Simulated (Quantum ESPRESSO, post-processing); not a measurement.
# 1T-CrSe2, 1 layer: cutoff convergence, part 5 of 5

Wanted: the cheapest sound input for 1T-CrSe2, 1 layer, from a series that sets result against time.

Quantum ESPRESSO 7.5; plane-wave DFT, PBE, GBRV ultrasoft pseudopotentials.

So far. Step 8 (Self-consistent run: ecutwfc 18 Ry, ecutrho 90 Ry): Counted from each run's own zero (the Fermi level), the vacuum level differs from the first run's by +519 meV. Step 9 (SCF with pw.x: ecutwfc 40 Ry, ecutrho 160 Ry): Counted from each run's own zero (the Fermi level), the vacuum level differs from the first run's by -1 meV.

## Step 10: Self-consistent run: ecutwfc 40 Ry, ecutrho 320 Ry

Input file c8.in:

```
&control
  prefix = 'c8'
  outdir = './out'
  pseudo_dir = './pseudo'
  calculation = 'scf'
  tprnfor = .true.
/
&system
  ibrav = 0
  nat = 3
  ntyp = 2
  ecutwfc = 40
  ecutrho = 320
  occupations = 'smearing'
  smearing = 'fd'
  degauss = 0.004
  assume_isolated = 'esm'
  esm_bc = 'bc1'
  nspin = 2
  starting_magnetization(2) = 0.5
/
&electrons
  conv_thr = 1e-07
  mixing_beta = 0.4
  electron_maxstep = 120
  mixing_mode = 'local-TF'
/
ATOMIC_SPECIES
  Se  78.9710  se_pbe_v1.uspp.F.UPF
  Cr  51.9961  cr_pbe_v1.5.uspp.F.UPF
CELL_PARAMETERS angstrom
  3.21000000000000 0.00000000000000 0.00000000000000
  -1.60500000000000 2.77994154614805 0.00000000000000
  0.00000000000000 0.00000000000000 20.26872513374863
ATOMIC_POSITIONS crystal
  Se  0.666666666667 0.333333333333 -0.080634699819
  Cr  0.000000000000 0.000000000000 0.000000000000
  Se  0.333333333333 0.666666666667 0.080634699819
K_POINTS automatic
  12 12 1 0 0 0
```

The run is started by

```bash
$ OMP_NUM_THREADS=1 mpirun -n 4 pw.x -nk 4 -in c8.in > c8.out
```

Output:

```text
[banner, memory and clock lines left out]
Program PWSCF v.7.5 starts
[...]
Message from routine setup:
[...]
number of electrons       =        26.00
     number of Kohn-Sham states=           17
     kinetic-energy cutoff     =      40.0000  Ry
     charge density cutoff     =     320.0000  Ry
[...]
number of k points=    19  Fermi-Dirac smearing, width (Ry)=  0.0040
[...]
Dense  grid:   117975 G-vectors     FFT dimensions: (  36,  36, 225)
[...]
negative rho (up, down):  1.547E-03 5.111E-04
     Starting wfcs are   18 randomized atomic wfcs
[...]
negative rho (up, down):  6.999E-04 9.230E-04
[...]
estimated scf accuracy    <       0.40135731 Ry
     total magnetization       =     2.68 Bohr mag/cell
     absolute magnetization    =     4.03 Bohr mag/cell
[...]
negative rho (up, down):  2.850E-04 1.742E-03
[...]
estimated scf accuracy    <       0.32300839 Ry
     total magnetization       =     2.50 Bohr mag/cell
     absolute magnetization    =     3.77 Bohr mag/cell
[...]
negative rho (up, down):  6.993E-05 2.828E-03
[...]
estimated scf accuracy    <       0.18127350 Ry
     total magnetization       =     2.43 Bohr mag/cell
     absolute magnetization    =     3.65 Bohr mag/cell
[...]
negative rho (up, down):  1.170E-05 2.964E-03
[...]
estimated scf accuracy    <       0.08451798 Ry
     total magnetization       =     2.36 Bohr mag/cell
     absolute magnetization    =     3.41 Bohr mag/cell
[...]
negative rho (up, down):  7.406E-07 2.503E-03
[...]
estimated scf accuracy    <       0.02693157 Ry
     total magnetization       =     2.25 Bohr mag/cell
     absolute magnetization    =     3.07 Bohr mag/cell
[...]
negative rho (up, down):  3.410E-07 2.531E-03
[...]
estimated scf accuracy    <       0.02877347 Ry
     total magnetization       =     2.36 Bohr mag/cell
     absolute magnetization    =     3.09 Bohr mag/cell
[...]
negative rho (up, down):  2.570E-08 3.092E-03
[...]
estimated scf accuracy    <       0.00708655 Ry
     total magnetization       =     2.33 Bohr mag/cell
     absolute magnetization    =     3.00 Bohr mag/cell
[...]
negative rho (up, down):  9.979E-08 3.056E-03
[...]
estimated scf accuracy    <       0.00488654 Ry
     total magnetization       =     2.33 Bohr mag/cell
     absolute magnetization    =     2.99 Bohr mag/cell
[...]
negative rho (up, down):  7.529E-06 2.516E-03
[...]
estimated scf accuracy    <       0.00301677 Ry
     total magnetization       =     2.31 Bohr mag/cell
     absolute magnetization    =     2.91 Bohr mag/cell
[...]
negative rho (up, down):  2.404E-03 4.968E-03
[...]
estimated scf accuracy    <       0.00097640 Ry
     total magnetization       =     2.31 Bohr mag/cell
     absolute magnetization    =     2.89 Bohr mag/cell
[...]
negative rho (up, down):  3.093E-03 5.957E-03
[...]
estimated scf accuracy    <       0.01023622 Ry
     total magnetization       =     2.33 Bohr mag/cell
     absolute magnetization    =     2.98 Bohr mag/cell
[...]
negative rho (up, down):  1.686E-03 4.397E-03
[...]
estimated scf accuracy    <       0.00039754 Ry
     total magnetization       =     2.30 Bohr mag/cell
     absolute magnetization    =     2.89 Bohr mag/cell
[...]
negative rho (up, down):  1.511E-03 3.975E-03
[...]
estimated scf accuracy    <       0.00013288 Ry
     total magnetization       =     2.30 Bohr mag/cell
     absolute magnetization    =     2.88 Bohr mag/cell
[...]
negative rho (up, down):  9.269E-04 3.182E-03
[...]
estimated scf accuracy    <       0.00010789 Ry
     total magnetization       =     2.30 Bohr mag/cell
     absolute magnetization    =     2.88 Bohr mag/cell
[...]
negative rho (up, down):  9.508E-04 3.163E-03
[...]
estimated scf accuracy    <       0.00001259 Ry
     total magnetization       =     2.30 Bohr mag/cell
     absolute magnetization    =     2.88 Bohr mag/cell
[...]
negative rho (up, down):  9.527E-04 3.155E-03
[...]
estimated scf accuracy    <       0.00001213 Ry
     total magnetization       =     2.30 Bohr mag/cell
     absolute magnetization    =     2.88 Bohr mag/cell
[...]
negative rho (up, down):  9.487E-04 3.155E-03
[...]
estimated scf accuracy    <       0.00000323 Ry
     total magnetization       =     2.30 Bohr mag/cell
     absolute magnetization    =     2.88 Bohr mag/cell
[...]
negative rho (up, down):  9.373E-04 3.145E-03
[...]
estimated scf accuracy    <       0.00000606 Ry
     total magnetization       =     2.30 Bohr mag/cell
     absolute magnetization    =     2.88 Bohr mag/cell
[...]
negative rho (up, down):  9.340E-04 3.140E-03
[...]
estimated scf accuracy    <       0.00000044 Ry
     total magnetization       =     2.30 Bohr mag/cell
     absolute magnetization    =     2.88 Bohr mag/cell
[...]
negative rho (up, down):  9.415E-04 3.149E-03
[...]
the Fermi energy is    -4.9963 ev
!    total energy              =    -262.77852388 Ry
     estimated scf accuracy    <       0.00000003 Ry
     smearing contrib. (-TS)   =      -0.00225638 Ry
     internal energy E=F+TS    =    -262.77626750 Ry
[...]
one-electron contribution =     609.35852106 Ry
     hartree contribution      =    -307.77809985 Ry
     xc contribution           =     -82.01220545 Ry
     ewald contribution        =    -482.34448325 Ry
     total magnetization       =     2.30 Bohr mag/cell
     absolute magnetization    =     2.87 Bohr mag/cell
     convergence has been achieved in  20 iterations
     negative rho (up, down):  9.415E-04 3.149E-03
[...]
Total force =     0.010027     Total SCF correction =     0.000092
[...]
```

Elapsed: 57 s, on 4 MPI ranks of Arm Neoverse V1, shared host; peak memory 0.85 GiB.

Read from the output:

| Item | Value |
| --- | --- |
| free energy | -3575.2840 eV |
| energy at zero smearing | -3575.2686 eV |
| Fermi energy | -4.996 eV |
| absolute magnetization | 2.87 μB |
| site moments | -0.1063, 2.319, -0.1063 μB |
| vacuum line at the lower end of the cell, over the Fermi level | 4.996 eV |
| vacuum line at the upper end of the cell, over the Fermi level | 4.996 eV |

The program's own clock; routines nest. Time by routine:

| routine | wall time (s) | calls |
| --- | --- | --- |
| PWSCF | 56.73 | 1 |
| electrons | 54.39 | 1 |
| c_bands | 29.02 | 20 |
| cegterg | 24.85 | 200 |
| h_psi | 18.85 | 1075 |
| fftw | 16.09 | 25072 |
| vloc_psi | 15.63 | 1075 |
| sum_band | 10.58 | 20 |
| v_of_rho | 5.33 | 21 |
| mix_rho | 4.93 | 20 |
| newd | 4.65 | 21 |
| ffts | 2.63 | 2269 |
| fft | 2.34 | 538 |
| calbec | 2.08 | 1315 |

Counted from each run's own zero (the Fermi level), the vacuum level differs from the first run's by +1 meV.

## Step 11: The series side by side

All levels:

| level | vacuum level over the Fermi level (eV) | its change from the first (meV) | energy from the first (meV an atom) | SCF iterations | wall time (s) | peak memory (GiB) | CPU time (s) |
| --- | --- | --- | --- | --- | --- | --- | --- |
| ecutwfc 60 Ry, ecutrho 300 Ry | 4.995 | 0 | 0 | 21 | 108.9 | 0.94 | 433.9 |
| ecutwfc 50 Ry, ecutrho 250 Ry | 4.991 | -4.397 | 1.034 | 21 | 85.62 | 0.75 | 341.5 |
| ecutwfc 40 Ry, ecutrho 200 Ry | 4.997 | 2 | 1.988 | 19 | 47.08 | 0.58 | 187.8 |
| ecutwfc 34 Ry, ecutrho 170 Ry | 4.993 | -2.317 | 9.507 | 19 | 40.24 | 0.47 | 160.6 |
| ecutwfc 28 Ry, ecutrho 140 Ry | 5.041 | 45.95 | 144.8 | 23 | 37.38 | 0.4 | 148.9 |
| ecutwfc 22 Ry, ecutrho 110 Ry | 5.178 | 182.7 | 1636 | 25 | 20.2 | 0.34 | 80.42 |
| ecutwfc 18 Ry, ecutrho 90 Ry | 5.514 | 519.3 | 6873 | 23 | 16.71 | 0.29 | 66.39 |
| ecutwfc 40 Ry, ecutrho 160 Ry | 4.994 | -0.8906 | 2.183 | 18 | 39.75 | 0.49 | 158.5 |
| ecutwfc 40 Ry, ecutrho 320 Ry | 4.996 | 1.104 | 2.439 | 20 | 57.29 | 0.85 | 228.4 |

## Step 12: Results

- vacuum level over the Fermi level, ecutwfc 60 Ry, ecutrho 300 Ry: 4.995 eV
- cheapest step of the main series that, with all steps before it, keeps the vacuum level within 20 meV of the first: ecutwfc 34 Ry, ecutrho 170 Ry: -2 meV, 2.7 min of CPU time against 7.2 min
- setting with the largest shift of the level: ecutwfc 18 Ry, ecutrho 90 Ry: +519 meV

**Reading.** The cheapest step of the main series that, with all steps before it, keeps the vacuum level within 20 meV of the first is ecutwfc 34 Ry, ecutrho 170 Ry: -2 meV, 2.7 min of CPU time against 7.2 min. Over the series the energy moves by up to 6873 meV an atom and the vacuum level by up to 519 meV. The times come from a shared host and are rough. Peak memory is sampled during the run and can miss the peak. The geometry is as built, not relaxed.

[Logs are printed without paths, hosts, clocks, repeated set-up lines and the standing remarks that a program may print on its own settings, such as how far it seeks lower states.]

[Hosts, paths, dates, database ids (printed as entryN), source tags and the programs' standing remarks are cut or masked in the printed files.]

[Maps of the electrostatic potential energy from the unnamed code leave out the sawtooth potential of an applied field or a dipole correction, so their vacuum need not be flat; planar profiles and work functions include it.]
